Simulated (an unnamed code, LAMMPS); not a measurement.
# Amorphous 47In2O3-53ZnO (mol %) (65 atoms): cheaper and dearer calculations compared, part 2 of 3

Aim: see how far forces, energy and pressure of amorphous 47In2O3-53ZnO (mol %) (65 atoms) move when the settings change, and what each change costs. A setting counts as converged where the r.m.s. difference of forces stays under 1 % of the r.m.s. force.

unnamed code; Kohn-Sham DFT, PBE, PAW (set soft_2), plane waves.

The cell: 18 In, 10 Zn and 37 O. The quench rate of 1000 K/ps is orders of magnitude faster than experiment. The starting topology of bonds comes from the classical model.

So far. Step 4 (Cutoff 300 eV): Forces differ from the reference by 34 meV/Å r.m.s., 11 % of their size, far over a tolerance of 1 %; the energy by +291 meV/atom and the pressure by -0.70 GPa. The setting is coarser than the default on purpose.

## Step 5: Functional LDA

LDA has no gradient correction and tends to overbind.

This step: Kohn-Sham DFT, LDA, PAW (set soft_2), plane waves (unnamed code).

input.yaml reads:

```yaml
crystal:
  lattice:
    - [9.56425, 0.0, 0.0]
    - [0.0, 9.56425, 0.0]
    - [0.0, 0.0, 9.56425]
  atoms:
    [... the 65 atom lines of step 3 ...]
kpoints:
  mp_grid: { grid: [2, 2, 2] }
hamiltonian:
  xc: lda
scf:
  occupations: { method: gaussian, width: 0.025 }
output:
  forces: true
  stress: true
  populations: true
  dos:
    method: { smearing: { sigma: 0.15 } }
    de: 0.1
    projected: { site_lists: { In: [In], O: [O], Zn: [Zn] } }
  eigenvalues: true
```

Started as:

```console
$ dft run input.yaml --threads 4 --pin off --max-ram 8192MiB --backend cpu --events-out ev --progress --plain --runs-dir out
```

Numbers of over 12 decimals in the logs are rounded to 6 here.

What it wrote:

```text
[...]
Crystal: 65 atoms, lattice volume = 874.889 Å³
Basis set: ecut = 420 eV, 17071 PW (Γ)
Bands: 353, of which v1, the nominal top of the filled ones, is band 288 counted from 1 (287 counted from 0)
Symmetry: 1 space group operations
[...]
k-points: 8
[...]
SCF iter   1: F=—  HF=-151231.679785 eV  |F-HF|=—  |Δ(HF+E_count)|=         —  Δρ=2.05e-2  dr2=3.33e0  ethr=1.77e-3  ⟨swp⟩=6.0  Hψ=11922  notcnv=0  defer=54
[...]
SCF iter  12: F=—  HF=-151230.801131 eV  |F-HF|=—  |Δ(HF+E_count)|=   7.83e-9  Δρ=6.22e-6  dr2=4.27e-7  ethr=4.72e-10  ⟨swp⟩=2.0  Hψ=3729  notcnv=0  defer=470
SCF iter  13: F=-151230.801131 eV  HF=-151230.801131 eV  |F-HF|=9.40e-9  |Δ(HF+E_count)|=   7.36e-9  Δρ=2.09e-6  dr2=5.48e-8  ethr=1.74e-11  ⟨swp⟩=8.9  Hψ=14737  notcnv=0
SCF 1 converged in 13 iterations: F = -151230.801131 eV  dr2 = 5.48e-8
[...]
SCF converged after 13 iterations
Free energy (F): -151230.801131 eV
[...]
Internal energy: -151230.798031 eV  (E = F + TS)
E sigma→0 (E₀):  -151230.799581 eV
Entropy (-TS):   -0.003100 eV (-0.048 meV/atom)
Fermi energy:    7.440122 eV
[...]
Σ components = -151230.801131   (vs F -151230.801131, Δ=0.00e0)
--- Forces (eV/Å), atoms counted from 1 ---
  atom   1  In     0.07452261    -0.07775127    -0.01732328
  atom   2  In    -0.53931039    -0.00776920     0.70343021
  atom   3  In     0.59227395     0.36792534     0.08015475
  atom   4  In    -0.32364413     0.04896774    -0.53275960
[...]
atom  65  O      0.48407873     0.46452574    -0.12462179
  max |Σ_I F_I| component: 1.25e-4 eV/Å
--- Stress (GPa, compression-positive) ---
       -9.715245      -0.597518       0.063601
       -0.597518      -9.081337       0.888789
        0.063601       0.888789      -9.304565
  P = ⅓ Tr σ = -9.3670 GPa (-93.670 kbar)
--- Band table (eV; the first three rows and the last of 8) ---
[...]
--- Löwdin populations: 65 sites ---
  site symbol       q [e]
     0     In     11.9875
     1     In     11.9690
     2     In     11.9941
[...]
64      O      6.8935
  spilling = 0.005082 (of n_electrons = 576.000000)
```

The job ended after 84 s (4 threads of Intel Xeon Platinum 8259CL at 2.50GHz (Skylake/Cascade Lake), shared host; peak memory 6.2 GiB).

Forces differ from the reference by 117 meV/Å r.m.s., 38 % of their size; the pressure by -10 GPa.

## Step 6: Cutoff 250 eV

The basis is cut, and this run measures the price in accuracy. It goes from 420 to 250 eV.

This step: Kohn-Sham DFT, PBE, PAW (set soft_2), plane waves (unnamed code).

input.yaml, the sections that differ from step 5:

```yaml
hamiltonian:
  xc: pbe
output:
  forces: true
  stress: true
  populations: true
  dos:
    method: { smearing: { sigma: 0.1 } }
    de: 0.1
    projected: { site_lists: { In: [In], O: [O], Zn: [Zn] } }
  eigenvalues: true
basis:
  ecutwfc: "250 eV"
# crystal, kpoints, scf: as in step 5
```

What it wrote:

```text
[...]
Crystal: 65 atoms, lattice volume = 874.889 Å³
Basis set: ecut = 250 eV, 7881 PW (Γ), exchange–correlation on 100×100×100 points (8 copies of the dense FFT grid, shifted against one another)
Bands: 353, of which v1, the nominal top of the filled ones, is band 288 counted from 1 (287 counted from 0)
Symmetry: 1 space group operations
[...]
k-points: 8
[...]
SCF iter   1: F=—  HF=-154852.132955 eV  |F-HF|=—  |Δ(HF+E_count)|=         —  Δρ=5.27e-2  dr2=8.91e0  ethr=1.77e-3  ⟨swp⟩=6.0  Hψ=10900  notcnv=0  defer=9
[...]
SCF iter  15: F=-154848.659703 eV  HF=-154848.659703 eV  |F-HF|=2.28e-8  |Δ(HF+E_count)|=   1.08e-7  Δρ=2.49e-6  dr2=5.44e-8  ethr=1.74e-11  ⟨swp⟩=9.8  Hψ=12223  notcnv=0
SCF 1 converged in 15 iterations: F = -154848.659703 eV  dr2 = 5.44e-8
[...]
SCF converged after 15 iterations
Free energy (F): -154848.659703 eV
[...]
Internal energy: -154848.655959 eV  (E = F + TS)
E sigma→0 (E₀):  -154848.657831 eV
Entropy (-TS):   -0.003745 eV (-0.058 meV/atom)
Fermi energy:    7.843810 eV
[...]
--- Forces (eV/Å), atoms counted from 1 ---
  atom   1  In    -0.04370357    -0.20638885    -0.00578991
  atom   2  In    -0.60782335    -0.01592547     0.68360482
  atom   3  In     0.59173623     0.22796045     0.00457409
  atom   4  In    -0.23843029     0.07739167    -0.49162412
  atom   5  In     0.04252996    -0.05210235     0.03222898
  atom   6  In     0.18511963     0.00639009    -0.08945138
  atom   7  In    -0.17533236     0.19175830     0.60997121
  atom   8  In    -0.13119758     0.02464378     0.25272981
  atom   9  In    -0.26091713    -0.30932257     0.21959224
  atom  10  In     0.39012242    -0.28608632    -0.17482522
  atom  11  In    -0.38147743     0.26476855     0.39917640
  atom  12  In    -0.20726778     0.20005068     0.11309590
  atom  13  In     0.03637169    -0.36656288     0.32130262
  atom  14  In    -0.04287304     0.03440173    -0.46921234
[...]
atom  64  O      0.24786747     0.43151961    -0.54701705
  atom  65  O      0.19940498     0.50094925    -0.15535682
  max |Σ_I F_I| component: 2.01e-4 eV/Å
--- Stress (GPa, compression-positive) ---
       -1.831088      -0.165861       0.156427
       -0.165861      -0.828406       0.934254
        0.156427       0.934254      -1.262161
  P = ⅓ Tr σ = -1.3072 GPa (-13.072 kbar)
--- Band table (eV; the first three rows and the last of 8) ---
[...]
--- Löwdin populations: 65 sites ---
  site symbol       q [e]
     0     In     11.9050
     1     In     11.8818
     2     In     11.9067
[...]
64      O      6.9535
  spilling = 0.004245 (of n_electrons = 576.000000)
```

Wall time 47 s (4 threads); peak memory 3.4 GiB; 3.1 min of CPU time.

Forces differ from the reference by 109 meV/Å r.m.s., 36 % of their size, far over a tolerance of 1 %; the energy by +1413 meV/atom and the pressure by -2.1 GPa. The setting is coarser than the default on purpose.

## Step 7: Dispersion D3(BJ)

Semilocal functionals miss long-range dispersion, so a term for it is added. Such a term doesn't depend on the density, so the levels stay.

This step: Kohn-Sham DFT, PBE+D3(BJ), PAW (set soft_2), plane waves (unnamed code).

input.yaml, the sections that differ from step 6:

```yaml
hamiltonian:
  xc: pbe
  dispersion: d3bj
output:
  forces: true
  stress: true
  populations: intrinsic
  dos:
    method: { smearing: { sigma: 0.15 } }
    de: 0.1
    projected: { site_lists: { In: [In], O: [O], Zn: [Zn] } }
  eigenvalues: true
# crystal, kpoints, scf: as in step 6
# basis: removed
```

What it wrote:

```text
[...]
Crystal: 65 atoms, lattice volume = 874.889 Å³
Basis set: ecut = 420 eV, 17071 PW (Γ), exchange–correlation on 128×128×128 points (8 copies of the dense FFT grid, shifted against one another)
Bands: 353, of which v1, the nominal top of the filled ones, is band 288 counted from 1 (287 counted from 0)
Symmetry: 1 space group operations
[...]
k-points: 8
[...]
SCF iter   1: F=—  HF=-154954.030905 eV  |F-HF|=—  |Δ(HF+E_count)|=         —  Δρ=2.52e-3  dr2=7.41e-2  ethr=1.77e-3  ⟨swp⟩=6.0  Hψ=11632  notcnv=0  defer=45
[...]
SCF iter  11: F=—  HF=-154954.029084 eV  |F-HF|=—  |Δ(HF+E_count)|=   3.99e-8  Δρ=6.39e-6  dr2=4.66e-7  ethr=2.66e-10  ⟨swp⟩=2.0  Hψ=4658  notcnv=0  defer=470
SCF iter  12: F=-154954.029084 eV  HF=-154954.029084 eV  |F-HF|=7.08e-8  |Δ(HF+E_count)|=   3.84e-8  Δρ=2.73e-6  dr2=9.07e-8  ethr=1.74e-11  ⟨swp⟩=8.9  Hψ=13789  notcnv=0
SCF 1 converged in 12 iterations: F = -154954.029084 eV  dr2 = 9.07e-8
[...]
SCF converged after 12 iterations
Free energy (F): -154954.029084 eV
[...]
Internal energy: -154954.028122 eV  (E = F + TS)
E sigma→0 (E₀):  -154954.028603 eV
Entropy (-TS):   -0.000962 eV (-0.015 meV/atom)
Fermi energy:    7.945049 eV
[...]
Σ components = -154954.029084   (vs F -154954.029084, Δ=0.00e0)
--- Forces (eV/Å), atoms counted from 1 ---
  atom   1  In    -0.02943906    -0.20439147     0.04600986
  atom   2  In    -0.69885868     0.03586176     0.78529582
  atom   3  In     0.59471565     0.38503629     0.01368566
  atom   4  In    -0.34839726     0.05506791    -0.51341236
[...]
atom  65  O      0.32431534     0.52603452     0.05770279
  max |Σ_I F_I| component: 4.91e-5 eV/Å
--- Stress (GPa, compression-positive) ---
       -2.120077      -0.378233       0.222219
       -0.378232      -1.238810       0.587059
        0.222219       0.587059      -1.729892
  P = ⅓ Tr σ = -1.6963 GPa (-16.963 kbar)
--- Band table (eV; the first three rows and the last of 8) ---
[...]
--- intrinsic populations: 65 sites ---
  site symbol       q [e]
     0     In     11.9501
     1     In     11.9250
     2     In     11.9552
[...]
64      O      7.0048
  spilling = 0.000000 (of n_electrons = 576.000000)
```

Run time: 83 s. Hardware: 4 threads; peak memory 6.3 GiB.

Forces differ from the reference by 4.9 meV/Å r.m.s., 1.6 % of their size; the pressure by -2.5 GPa.

## Step 8: Support functions medium

With localised support functions most steps grow linearly with size, though the diagonalisation grows faster unless the density matrix is cut; this run measures error and cost at this size. The level medium gives here a grid of 54×54×54 points and a radius of 3.67 Å. Besides, the program derives a nominal cutoff of 464 eV for this run, against the reference's 420.

This step: Kohn-Sham DFT, PBE, PAW (set soft_2), localised support functions (medium) (unnamed code).

input.yaml, the sections that differ from step 7:

```yaml
hamiltonian:
  xc: pbe
scf:
  occupations: { method: gaussian, width: 0.025 }
  eigensolver: { kind: { support_functions: { accuracy: medium } } }
  max_iter: 150
output:
  forces: true
  stress: true
# crystal, kpoints: as in step 7
```

What it wrote:

```text
Warning: scf.eigensolver.kind.support_functions: disabling space-group detection — the functions' gradient is summed over unrotated k-points, so no spatial operation reduces the k-mesh or symmetrises the density; time reversal is kept, so that k and −k are solved as one point where they differ and the mesh holds both, and exact exchange and, on two spinor components, a DFT+U term hold to it where the run has them: [...]
Warning: basis.ecutwfc = 464 eV, auto-derived: no grid that the accuracy of the support functions lays serves the files at the lower one that their records recommend; a deck with other species or settings can derive another value
settings of this run that can trade accuracy for cost: scf.eigensolver.kind.support_functions [...]
[...]
Crystal: 65 atoms, lattice volume = 874.889 Å³
Basis set: ecut = 464 eV, 19933 PW (Γ), exchange–correlation on 144×144×144 points (8 copies of the dense FFT grid, shifted against one another)
Bands: 346, of which v1, the nominal top of the filled ones, is band 288 counted from 1 (287 counted from 0)
Symmetry: 1 space group operations
k-points: 8
[...]
Eigensolver: Support functions (medium, 54×54×54 points, laid for a spacing of at most 0.183426 Å, radius 3.667804 Å, 1 species' potentials softened for the grid, 3 wholly corrected for its errors in the mean over positions, 3 with the egg-box correction, energy correction by stochastic trace)
[...]
SCF iter   1: F=—  HF=-154896.472247 eV  |F-HF|=—  |Δ(HF+E_count)|=         —  Δρ=9.66e-2  dr2=5.76e1  ethr=1.00e-1
[...]
SCF iter  16: F=—  HF=-154940.896353 eV  |F-HF|=—  |Δ(HF+E_count)|=   1.58e-3  Δρ=1.44e-5  dr2=1.54e-6  ethr=5.19e-10  κ⁻¹=1.9e-4(r=7)
SCF iter  17: F=-154940.897710 eV  HF=-154940.897710 eV  |F-HF|=1.92e-7  |Δ(HF+E_count)|=   1.36e-3  Δρ=9.21e-6  dr2=8.10e-7  ethr=2.68e-10
SCF 1 converged in 17 iterations: F = -154940.925994 eV  dr2 = 8.10e-7
[...]
SCF converged after 17 iterations
Stability not checked: this state was not tested for a lower state beside it, because the mixer in use, unlike msr1, does not test its closes by its own steps (another_mixer; see scf.mixing.algorithm and scf.lower_state_search)
Free energy (F): -154940.925994 eV
[...]
Internal energy: -154940.925072 eV  (E = F + TS)
E sigma→0 (E₀):  -154940.925533 eV
Entropy (-TS):   -0.000922 eV (-0.014 meV/atom)
Fermi energy:    7.945165 eV
[...]
Σ components = -154940.925994   (vs F -154940.925994, Δ=0.00e0)
--- Forces (eV/Å), atoms counted from 1 ---
  atom   1  In    -0.01785206    -0.20165515     0.04998047
  atom   2  In    -0.69894202     0.03281443     0.77157630
  atom   3  In     0.58151606     0.38589315     0.01920518
  atom   4  In    -0.34629147     0.06165629    -0.51163596
[...]
atom  65  O      0.31819568     0.52943362     0.05456848
  max |Σ_I F_I| component: 2.54e-3 eV/Å
--- Stress (GPa, compression-positive) ---
        0.388494      -0.376671       0.214261
       -0.376672       1.255574       0.604543
        0.214260       0.604540       0.770497
  P = ⅓ Tr σ = 0.8049 GPa (8.049 kbar)
--- Band table (eV; the first three rows and the last of 8) ---
[...]
guard bands above this table: 50 of the run's 346 bands (output.publish_guard_bands: true publishes all)
[...]
```

Elapsed: 2.4 min, on 4 threads; peak memory 2.3 GiB.

The program notes that the band table was not solved further than the SCF left it and it switched symmetry off.

Keys that differ from the reference: support_functions.accuracy = "medium" and scf.max_iter = 150.

Forces differ from the reference by 1.6 meV/Å r.m.s., 0.51 % of their size, within a tolerance of 1 %; the energy by -6.1 meV/atom and the pressure by -0.033 GPa. It took 2.4 min and 17 cycles; the reference's time can't be set against it, since the two runs asked for unlike analyses.

## Step 9: Γ point alone

Dropping to Γ tests how far the cell itself samples the zone.

This step: Kohn-Sham DFT, PBE, PAW (set soft_2), plane waves (unnamed code).

input.yaml, the sections that differ from step 8:

```yaml
kpoints:
  mp_grid: { grid: [1, 1, 1] }
scf:
  occupations: { method: gaussian, width: 0.025 }
output:
  forces: true
  stress: true
  populations: intrinsic
  dos:
    method: { smearing: { sigma: 0.15 } }
    de: 0.1
    projected: { site_lists: { In: [In], O: [O], Zn: [Zn] } }
  eigenvalues: true
# crystal, hamiltonian: as in step 8
```

What it wrote:

```text
[...]
Crystal: 65 atoms, lattice volume = 874.889 Å³
Basis set: ecut = 420 eV, 17071 PW (Γ), exchange–correlation on 128×128×128 points (8 copies of the dense FFT grid, shifted against one another)
Bands: 353, of which v1, the nominal top of the filled ones, is band 288 counted from 1 (287 counted from 0)
Symmetry: 1 space group operations
[...]
k-points: 1
[...]
SCF iter   1: F=—  HF=-154939.520295 eV  |F-HF|=—  |Δ(HF+E_count)|=         —  Δρ=3.37e-3  dr2=8.71e-2  ethr=1.77e-3  ⟨swp⟩=6.0  Hψ=1365  notcnv=0  defer=8
[...]
SCF iter  13: F=-154939.517531 eV  HF=-154939.517531 eV  |F-HF|=1.10e-8  |Δ(HF+E_count)|=   2.58e-8  Δρ=1.61e-6  dr2=2.86e-8  ethr=1.74e-11  ⟨swp⟩=10.0  Hψ=1514  notcnv=0
SCF 1 converged in 13 iterations: F = -154939.517531 eV  dr2 = 2.86e-8
[...]
SCF converged after 13 iterations
Free energy (F): -154939.517531 eV
[...]
Internal energy: -154939.517459 eV  (E = F + TS)
E sigma→0 (E₀):  -154939.517495 eV
Entropy (-TS):   -0.000072 eV (-0.001 meV/atom)
Fermi energy:    7.914585 eV
[...]
--- Forces (eV/Å), atoms counted from 1 ---
  atom   1  In    -0.01633640    -0.20194555     0.04683632
  atom   2  In    -0.66671495     0.00023111     0.79826359
  atom   3  In     0.56254041     0.35127790    -0.06375319
  atom   4  In    -0.36431123     0.06629753    -0.54340936
  atom   5  In     0.12407340    -0.00764117    -0.02561903
  atom   6  In     0.14948600    -0.03987242    -0.13943573
  atom   7  In    -0.14649256     0.14016152     0.68714325
  atom   8  In    -0.12145066     0.09563970     0.27614716
  atom   9  In    -0.28587940    -0.22706901     0.19467074
  atom  10  In     0.40381465    -0.31326978    -0.17017700
  atom  11  In    -0.40527846     0.18855326     0.39632312
  atom  12  In    -0.17490952     0.16186081     0.15101215
  atom  13  In     0.08257712    -0.41067714     0.32305987
  atom  14  In    -0.02792948     0.06588192    -0.49391411
[...]
atom  64  O      0.19674067     0.47629806    -0.57203732
  atom  65  O      0.32845006     0.49089529     0.10480079
  max |Σ_I F_I| component: 3.69e-5 eV/Å
--- Stress (GPa, compression-positive) ---
        0.267492      -0.417104       0.231723
       -0.417104       1.298872       0.625107
        0.231723       0.625107       0.660896
  P = ⅓ Tr σ = 0.7424 GPa (7.424 kbar)
--- Band table (eV) ---
[...]
--- intrinsic populations: 65 sites ---
  site symbol       q [e]
     0     In     11.9466
     1     In     11.9209
     2     In     11.9448
[...]
64      O      7.0036
  spilling = -0.000000 (of n_electrons = 576.000000)
```

Elapsed: 11 s, on 4 threads; peak memory 1.2 GiB.

Forces differ from the reference by 24 meV/Å r.m.s., 7.9 % of their size, far over a tolerance of 1 %; the energy by +16 meV/atom and the pressure by -0.095 GPa. The setting is coarser than the default on purpose.

## Step 10: What each setting buys

Differences are against the plane-wave reference (Kohn-Sham DFT, PBE, PAW (set soft_2), plane waves), whose r.m.s. force component is 0.306 eV/Å. Energies are set beside the reference only for runs with its functional, potentials and electron count. The program adds a Pulay correction for the finite basis to its stress, so pressure follows the cutoff otherwise than in a code without one. Times are for 4 threads of Intel Xeon Platinum 8259CL at 2.50GHz (Skylake/Cascade Lake), shared host. The reference's time includes the DOS, ELF and grids, which some other runs skip.

| run | Δ force, r.m.s. (meV/Å) | share of r.m.s. force (%) | Δ energy (meV/atom) | Δ pressure (GPa) | cycles | time | host memory (GiB) |
| --- | --- | --- | --- | --- | --- | --- | --- |
| reference | - | - | - | - | 12 | 93 s | 6.3 |
| cutoff 300 eV | 33.8 | 11.0 | 291 | -0.703 | 12 | 53 s | 4.3 |
| functional LDA | 117 | 38.1 | - | -10.2 | 13 | 84 s | 6.2 |
| cutoff 250 eV | 109 | 35.5 | 1413 | -2.15 | 15 | 47 s | 3.4 |
| dispersion D3(BJ) | 4.87 | 1.59 | - | -2.53 | 12 | 83 s | 6.3 |
| support functions medium | 1.56 | 0.51 | -6.07 | -0.0329 | 17 | 2.4 min | 2.3 |
| Γ point alone | 24.3 | 7.93 | 15.6 | -0.0954 | 13 | 11 s | 1.2 |

(Part 2 of 3 ends here.)

[Logs are printed without paths, hosts, clocks, repeated set-up lines and the standing remarks that a program may print on its own settings, such as how far it seeks lower states.]

[Hosts, paths, dates, database ids (printed as entryN), source tags and the programs' standing remarks are cut or masked in the printed files.]
